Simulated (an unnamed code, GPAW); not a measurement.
# Work function of 2H-VSSe under honeycomb MgO, AC at several levels

Aim: the work function of both faces of 2H-VSSe under honeycomb MgO, AC, and its spread over functionals and bases.

Program: GPAW 26.7.0 and the unnamed code. Level of theory: unnamed-code plane waves; layer without images along its normal, relaxation of atoms and in-plane cell, with D3(BJ) dispersion; PAW set soft_1, in the first sound run; inputs show where later runs differ. Results are calculated unless marked as measured.

Report form: the programs' logs are mostly left out.

## 1. Starting point

The cell holds 5 atoms: 1 Se, 1 V, 1 S, 1 O and 1 Mg. Cell: a = 3.275 Å, b = 3.275 Å, c = 22.316 Å, α = 90.0°, β = 90.0°, γ = 120.0°. Regions: layer 1: 2H-VSSe, 3 atoms (1 Se, 1 V and 1 S); layer 2: honeycomb MgO, 2 atoms (1 O and 1 Mg). Vacuum lies along c.

## 2. Relaxation

The atoms are relaxed first, since the surface dipole, and with it the work function, follows the positions of the outer layers.

The input, input.yaml:

```yaml
crystal:
  lattice:
    - [3.275, 0.0, 0.0]
    - [-1.6375, 2.8362331974, 0.0]
    - [0.0, 0.0, 22.3160927885]
  atoms:
    - { symbol: Se, position: [0.3333333333, 0.6666666667, 0.3584856935] }
    - { symbol: V, position: [0.0, 0.0, 0.4389402742], spin: 1.0 }
    - { symbol: S, position: [0.3333333333, 0.6666666667, 0.509322707] }
    - { symbol: O, position: [0.3333333333, 0.6666666667, 0.6415143065] }
    - { symbol: Mg, position: [0.0, 0.0, 0.6415143065] }
  periodic: [true, true, false]
magnetization:
  spin_polarized: true
kpoints:
  mp_grid: { grid: [12, 12, 1] }
hamiltonian:
  xc: pbe
  dispersion: d3bj
  pseudopotentials: { kind: paw, paw: { folder: soft_1 } }
scf:
  occupations: { method: fermi_dirac, width: 0.05 }
relax:
  f_tol: 0.01
  max_steps: 90
  cell: {}
```

Started as:

```console
$ dft run input.yaml --threads 4 --pin off --max-ram 8192MiB --backend cpu --events-out ev --progress --plain --runs-dir out
```

Wall time 1.9 min (4 threads of Arm Neoverse V1, shared host); peak memory 0.9 GiB; 6.2 min of CPU time.

Relaxation path:

```csv
step,energy less that of the first step (eV),largest force component (eV/Å),volume (Å³)
1,0.0000,2.1222,338.41
2,-0.3044,0.9482,338.88
3,-0.3335,0.2517,337.00
4,-0.3431,0.1961,335.87
5,-0.3469,0.0198,335.33
6,-0.3472,0.0252,334.88
7,-0.3474,0.0015,334.63
8*,-0.3466,0.0014,334.63
```

Relaxation steps marked * repeat the geometry before them on a plane-wave basis chosen anew for their cell, so energy and pressure can jump there.

The run keeps the 6 symmetry operations that it works with, so distortions that break them were not tested.

```csv
cell as run,before,after,change
a (Å),3.275,3.257,-0.6 %
b (Å),3.275,3.257,-0.6 %
```

The atoms that moved most (Å, along periodic axes as changes of fractional coordinates times the final cell, across vacuum about the mean position):

```csv
atom,dx,dy,dz,length
S3,0.000,0.000,-0.189,0.189
Se1,0.000,0.000,0.121,0.121
O4,0.000,0.000,0.073,0.073
V2,0.000,0.000,-0.020,0.020
Mg5,0.000,0.000,0.015,0.015
```

The relaxed structure:

```
Se V S O Mg
1.0
     3.25669    0.00000    0.00000
    -1.62834    2.82037    0.00000
     0.00000    0.00000   36.43219
Se V S O Mg
1 1 1 1 1
Direct
  0.33333 0.66667 0.22291
  0.00000 0.00000 0.26833
  0.33333 0.66667 0.30679
  0.33333 0.66667 0.39496
  0.00000 0.00000 0.39335
```

This step gave:

- free energy: -11780.4670 eV
- smearing term TS: 0.01216 eV
- magnetization: 0.8200 μB
- absolute magnetization: 1.014 μB
- site moments: -0.04750, 0.6741, -4.56e-4, 0.008522, -7.91e-6 μB
- symmetry operations: 6

Site moment by atom:

```csv
atom,site moment (μB)
Se1,-0.048
V2,0.674
S3,0.000
O4,0.009
Mg5,0.000
```

The relaxation lowered the energy of the cell by 0.347 eV.

## 3. The slab's potential

The work function is the vacuum plateau of the electrostatic potential less the Fermi level; a dipole layer lets the two faces have plateaus of their own.

This step: GPAW, PAW setups; slab in vacuum (GPAW 26.7.0).

The cell differs from the one that the last finished run ended in (c 36.432 → 22.268 Å).

The input, run.py:

```python
import json
import numpy as np
from ase import Atoms
from gpaw import GPAW, PW

slab = Atoms(
    ['Se', 'V', 'S', 'O', 'Mg'],
    positions=[
        [0.00000, 1.88025, 8.00000],
        [0.00000, -0.00000, 9.65472],
        [0.00000, 1.88025, 11.05600],
        [0.00000, 1.88025, 14.26824],
        [0.00000, -0.00000, 14.20960]],
    cell=[[3.25669, 0.0, -0.0], [-1.62834, 2.82037, -0.0], [-0.0, -0.0, 22.2682]],
    pbc=[True, True, False],
    magmoms=[0.0, 1.0, 0.0, 0.0, 0.0])

slab.calc = GPAW(mode=PW(500), xc='PBE', kpts={'size': (12, 12, 1), 'gamma': True},
                 occupations={'name': 'fermi-dirac', 'width': 0.05}, nbands='200%',
                 convergence={'density': 1e-05}, maxiter=200,
                 poissonsolver={'dipolelayer': 'xy'},
                 symmetry={'tolerance': 1e-3}, txt='slab.txt')
result = {}
energy = slab.get_potential_energy()
fermi = slab.calc.get_fermi_level()
v = slab.calc.get_electrostatic_potential().mean((0, 1)) - fermi
n = slab.calc.get_pseudo_density().mean((0, 1))
L = slab.cell[2, 2]
z = np.arange(len(v)) * L / len(v)
low, high = slab.positions[:, 2].min(), slab.positions[:, 2].max()
below, above = np.interp([low - 5.8, high + 5.8], z, v)
slopes = [np.interp(x, z, np.gradient(v, z)) for x in (low - 5.8, high + 5.8)]
eps = np.array([[slab.calc.get_eigenvalues(k, s) for k in range(len(slab.calc.get_ibz_k_points()))]
                for s in range(slab.calc.get_number_of_spins())]) - fermi
top, bottom = eps[eps < 0].max(), eps[eps > 0].min()
dipole = slab.get_dipole_moment()[2]
print(f'energy {energy:.4f} eV, Fermi level {fermi:.4f} eV, dipole {dipole:.5f} e A')
print(f'potential 5.8 A off the faces, from the Fermi level: lower {below:.4f} eV, upper {above:.4f} eV')
print(f'slope of the potential there: lower {slopes[0]:.5f}, upper {slopes[1]:.5f} eV/A')
print(f'nearest levels on the mesh: {top:.4f} and {bottom:.4f} eV')
print('magnetic moment', round(slab.get_magnetic_moment(), 3))
result.update(energy=energy, fermi=fermi, dipole=dipole, below=below, above=above, slopes=slopes, edges=[top, bottom],
              z=z.tolist(), v=v.tolist(), n=n.tolist(), positions=slab.positions.tolist(),
              forces=slab.get_forces(apply_constraint=False).tolist(), moments=slab.get_magnetic_moments().tolist())
json.dump(result, open('result.json', 'w'))
```

Started as:

```console
$ OMP_NUM_THREADS=1 OPENBLAS_NUM_THREADS=1 python run.py
```

Numbers from this step:

```
dipole along the normal                    : 0.007641 e·Å
levels nearest the Fermi level on the mesh : -0.02923, 0.005016 eV from the Fermi level
upper work function                        : 5.230 eV
lower work function                        : 5.389 eV
site moments                               : -0.04235, 0.7437, -0.006693, 0.005999, -3.14e-5 μB
sum of the site moments                    : 0.7006 μB
```

The electrostatic potential energy of an electron (without an applied field's), less the Fermi level, planar mean oscillates, so the rows of the table below give means over windows of 1 Å about each position, cut where the curve ends. Its maxima inside the range that stand out by 2 % of the span (Å: eV): 8.8: -3.91, 10.4: -5.97, 12.5: 4.37. Its minima: 8.0: -20.9, 9.6: -14.0, 11.0: -17.9, 14.3: -15.8.

Electrostatic potential energy of an electron (without an applied field's), less the Fermi level, planar mean against z; means over each step:

z (Å), electrostatic potential energy of an electron (without an applied field's), less the Fermi level, planar mean (eV) and a bar from the least value:
```
        0        5.4 ##############################
        1        5.4 ##############################
        2        5.4 ##############################
        3        5.4 ##############################
        4        5.4 ##############################
        5        5.4 ##############################
        6        5.2 ##############################
        7        1.4 ########################
        8      -15.0 
        9       -6.8 ############
       10      -10.0 #######
       11      -12.6 ####
       12        1.7 #########################
       13        3.4 ###########################
       14       -8.7 #########
       15        0.1 ######################
       16        4.9 #############################
       17        5.2 ##############################
       18        5.2 ##############################
       19        5.2 ##############################
       20        5.2 ##############################
       21        5.2 ##############################
       22        5.2 ##############################
```

Pseudo valence density, planar mean against z:

```csv
z (Å),"pseudo valence density, planar mean (e/Å³)"
4,2.0e-5
5,3.7e-4
6,0.00726
7,0.136
8,0.223
9,0.427
10,0.937
11,0.409
12,0.139
13,0.0435
14,1.58
15,0.195
16,0.00911
17,5.8e-4
18,3.7e-5
```

Force by atom:

```csv
atom,x (eV/Å),y (eV/Å),z (eV/Å),size
Se1,0.000,0.000,-0.186,0.186
V2,0.000,0.000,-0.089,0.089
S3,0.000,0.000,0.136,0.136
O4,0.000,0.000,0.043,0.043
Mg5,0.000,0.000,0.107,0.107
```

The potential is flat to 5.5e-4 eV/Å where it is read, so the vacuum is wide enough. The geometry is the other program's minimum (found with a dispersion term); here the largest force on a free atom is 0.19 eV/Å.

## 4. Self-consistent run: xc = "vdW-DF2"

The same geometry under vdW-DF2, to see how far the functional moves the levels against the vacuum (the van der Waals functionals take revPBE setups).

Edit run.py of step 3 so:

```diff
@@ -17,3 +17,3 @@
 
-slab.calc = GPAW(mode=PW(500), xc='PBE', kpts={'size': (12, 12, 1), 'gamma': True},
+slab.calc = GPAW(mode=PW(500), xc='vdW-DF2', kpts={'size': (12, 12, 1), 'gamma': True},
                  occupations={'name': 'fermi-dirac', 'width': 0.05}, nbands='200%',
```

This step gave:

- dipole along the normal: -0.002065 e·Å
- levels nearest the Fermi level on the mesh: -0.02356, 0.02997 eV from the Fermi level
- upper work function: 5.692 eV
- lower work function: 5.660 eV
- site moments: -0.04130, 0.7763, -0.002257, 0.006250, 1.86e-5 μB
- sum of the site moments: 0.7391 μB

The electrostatic potential energy of an electron (without an applied field's), less the Fermi level, planar mean oscillates, so the rows of the table below give means over windows of 1 Å about each position, cut where the curve ends. Its maxima inside the range that stand out by 2 % of the span (Å: eV): 8.8: -4.14, 10.4: -6.05, 12.5: 4.49. Its minima: 8.0: -21.0, 9.6: -14.2, 11.0: -17.9, 14.3: -15.6.

Table of electrostatic potential energy of an electron (without an applied field's), less the Fermi level, planar mean by z; means over each step:

```csv
z (Å),"electrostatic potential energy of an electron (without an applied field's), less the Fermi level, planar mean (eV)"
0,5.67
1,5.66
2,5.66
3,5.66
4,5.66
5,5.64
6,5.41
7,1.48
8,-15.1
9,-7.05
10,-10.1
11,-12.5
12,1.78
13,3.55
14,-8.45
15,0.404
16,5.35
17,5.66
18,5.69
19,5.69
20,5.69
21,5.69
22,5.69
```

Table of pseudo valence density, planar mean by z:

```csv
z (Å),"pseudo valence density, planar mean (e/Å³)"
4.5,1.2e-4
5.0,4.8e-4
5.5,0.00200
6.0,0.00821
6.5,0.0332
7.0,0.135
7.5,0.360
8.0,0.223
8.5,0.447
9.0,0.425
9.5,1.40
10.0,0.936
10.5,0.481
11.0,0.409
11.5,0.371
12.0,0.139
12.5,0.0405
13.0,0.0437
13.5,0.198
14.0,1.58
14.5,1.37
15.0,0.193
15.5,0.0399
16.0,0.00985
16.5,0.00262
17.0,7.5e-4
17.5,2.1e-4
```

Site moment by atom:

```csv
atom,site moment (μB)
Se1,-0.041
V2,0.776
S3,-0.002
O4,0.006
Mg5,0.000
```

Force by atom:

```csv
atom,x (eV/Å),y (eV/Å),z (eV/Å),size
Se1,0.000,0.000,-0.927,0.927
V2,0.000,0.000,-0.010,0.010
S3,0.000,0.000,0.746,0.746
O4,0.000,0.000,-0.060,0.060
Mg5,0.000,0.000,0.231,0.231
```

The upper face's work function is 5.692 eV, against 5.230 eV in the first plane-wave PBE run at this geometry.

## 5. Self-consistent run: xc = "RPBE"

The same geometry under RPBE, to see how far the functional moves the levels against the vacuum.

Edit run.py of step 4 so:

```diff
@@ -17,3 +17,3 @@
 
-slab.calc = GPAW(mode=PW(500), xc='vdW-DF2', kpts={'size': (12, 12, 1), 'gamma': True},
+slab.calc = GPAW(mode=PW(500), xc='RPBE', kpts={'size': (12, 12, 1), 'gamma': True},
                  occupations={'name': 'fermi-dirac', 'width': 0.05}, nbands='200%',
```

Numbers from this step:

```
dipole along the normal                    : 0.006313 e·Å
levels nearest the Fermi level on the mesh : -0.001464, 0.03122 eV from the Fermi level
upper work function                        : 5.113 eV
lower work function                        : 5.245 eV
site moments                               : -0.05127, 0.7989, -0.01140, 0.007172, -5.44e-5 μB
sum of the site moments                    : 0.7433 μB
```

The upper face's work function is 5.113 eV, against 5.230 eV in the first plane-wave PBE run at this geometry.

## 6. Self-consistent run: xc = "revPBE"

The same geometry under revPBE, to see how far the functional moves the levels against the vacuum.

Edit run.py of step 5 so:

```diff
@@ -17,3 +17,3 @@
 
-slab.calc = GPAW(mode=PW(500), xc='RPBE', kpts={'size': (12, 12, 1), 'gamma': True},
+slab.calc = GPAW(mode=PW(500), xc='revPBE', kpts={'size': (12, 12, 1), 'gamma': True},
                  occupations={'name': 'fermi-dirac', 'width': 0.05}, nbands='200%',
```

Numbers from this step:

| Property | Result |
| --- | --- |
| dipole along the normal | 0.007026 e·Å |
| levels nearest the Fermi level on the mesh | -0.009116, 0.02388 eV from the Fermi level |
| upper work function | 5.110 eV |
| lower work function | 5.257 eV |
| site moments | -0.04890, 0.7847, -0.01015, 0.006884, -4.97e-5 μB |
| sum of the site moments | 0.7324 μB |

The electrostatic potential energy of an electron (without an applied field's), less the Fermi level, planar mean oscillates, so the rows of the table below give means over windows of 1 Å about each position, cut where the curve ends. Its maxima inside the range that stand out by 2 % of the span (Å: eV): 8.8: -4.02, 10.4: -6.08, 12.5: 4.23. Its minima: 8.0: -21.0, 9.6: -14.1, 11.0: -18.0, 14.3: -15.9.

The electrostatic potential energy of an electron (without an applied field's), less the Fermi level, planar mean by z; means over each step:

```csv
z (Å),"electrostatic potential energy of an electron (without an applied field's), less the Fermi level, planar mean (eV)"
0,5.23
1,5.26
2,5.26
3,5.26
4,5.26
5,5.24
6,5.05
7,1.33
8,-15.1
9,-6.93
10,-10.1
11,-12.6
12,1.58
13,3.26
14,-8.77
15,0.0326
16,4.82
17,5.09
18,5.11
19,5.11
20,5.11
21,5.11
22,5.12
```

The upper face's work function is 5.110 eV, against 5.230 eV in the first plane-wave PBE run at this geometry.

## 7. Real-space grid: mode = "fd"

A real-space grid is a second complete basis, so it checks the plane-wave result.

Edit run.py of step 6 so:

```diff
@@ -3,3 +3,3 @@
 from ase import Atoms
-from gpaw import GPAW, PW
+from gpaw import GPAW
 
@@ -17,3 +17,3 @@
 
-slab.calc = GPAW(mode=PW(500), xc='revPBE', kpts={'size': (12, 12, 1), 'gamma': True},
+slab.calc = GPAW(mode='fd', h=0.18, xc='PBE', kpts={'size': (12, 12, 1), 'gamma': True},
                  occupations={'name': 'fermi-dirac', 'width': 0.05}, nbands='200%',
```

Numbers from this step:

- dipole along the normal: 0.008506 e·Å
- levels nearest the Fermi level on the mesh: -0.02927, 0.005435 eV from the Fermi level
- upper work function: 5.221 eV
- lower work function: 5.387 eV
- site moments: -0.04237, 0.7434, -0.006678, 0.006070, -3.64e-5 μB
- sum of the site moments: 0.7003 μB

The upper face's work function is 5.221 eV, against 5.230 eV in the first plane-wave PBE run at this geometry.

## 8. Atomic orbitals: mode = "lcao"

Atom-centred orbitals end a few angstrom from the surface, which tests how much the density's tail matters.

Edit run.py of step 7 so:

```diff
@@ -17,4 +17,4 @@
 
-slab.calc = GPAW(mode='fd', h=0.18, xc='PBE', kpts={'size': (12, 12, 1), 'gamma': True},
-                 occupations={'name': 'fermi-dirac', 'width': 0.05}, nbands='200%',
+slab.calc = GPAW(mode='lcao', basis='dzp', h=0.18, xc='PBE', kpts={'size': (12, 12, 1), 'gamma': True},
+                 occupations={'name': 'fermi-dirac', 'width': 0.05}, nbands='120%',
                  convergence={'density': 1e-05}, maxiter=200,
```

This step gave:

```
dipole along the normal                    : 0.008129 e·Å
levels nearest the Fermi level on the mesh : -0.02816, 0.005823 eV from the Fermi level
upper work function                        : 5.233 eV
lower work function                        : 5.392 eV
site moments                               : -0.04294, 0.7348, -0.008662, 0.006648, -4.81e-5 μB
sum of the site moments                    : 0.6898 μB
```

The electrostatic potential energy of an electron (without an applied field's), less the Fermi level, planar mean oscillates, so the rows of the table below give means over windows of 1 Å about each position, cut where the curve ends. Its maxima inside the range that stand out by 2 % of the span (Å: eV): 8.8: -4.06, 10.3: -6.09, 12.6: 4.37. Its minima: 8.0: -21.1, 9.7: -14.0, 11.0: -18.0, 14.3: -16.3.

The electrostatic potential energy of an electron (without an applied field's), less the Fermi level, planar mean by z; means over each step:

```csv
z (Å),"electrostatic potential energy of an electron (without an applied field's), less the Fermi level, planar mean (eV)"
0,5.39
1,5.39
2,5.39
3,5.39
4,5.39
5,5.39
6,5.24
7,1.48
8,-15.1
9,-6.91
10,-10.0
11,-12.6
12,1.68
13,3.36
14,-8.99
15,-0.00410
16,4.93
17,5.20
18,5.23
19,5.23
20,5.23
21,5.23
22,5.23
```

The upper face's work function is 5.233 eV, against 5.230 eV in the first plane-wave PBE run at this geometry.

## 9. All levels side by side

The runs compared:

```csv
no.,run,upper work function (eV),lower work function (eV)
1,pw,5.230,5.389
2,vdW DF2,5.692,5.660
3,RPBE,5.113,5.245
4,revPBE,5.110,5.257
5,fd,5.221,5.387
6,lcao,5.233,5.392
```

(Continued in part 2 of 2.)

[Logs are printed without paths, hosts, clocks, repeated set-up lines and the standing remarks that a program may print on its own settings, such as how far it seeks lower states.]

[Hosts, paths, dates, database ids (printed as entryN), source tags and the programs' standing remarks are cut or masked in the printed files.]
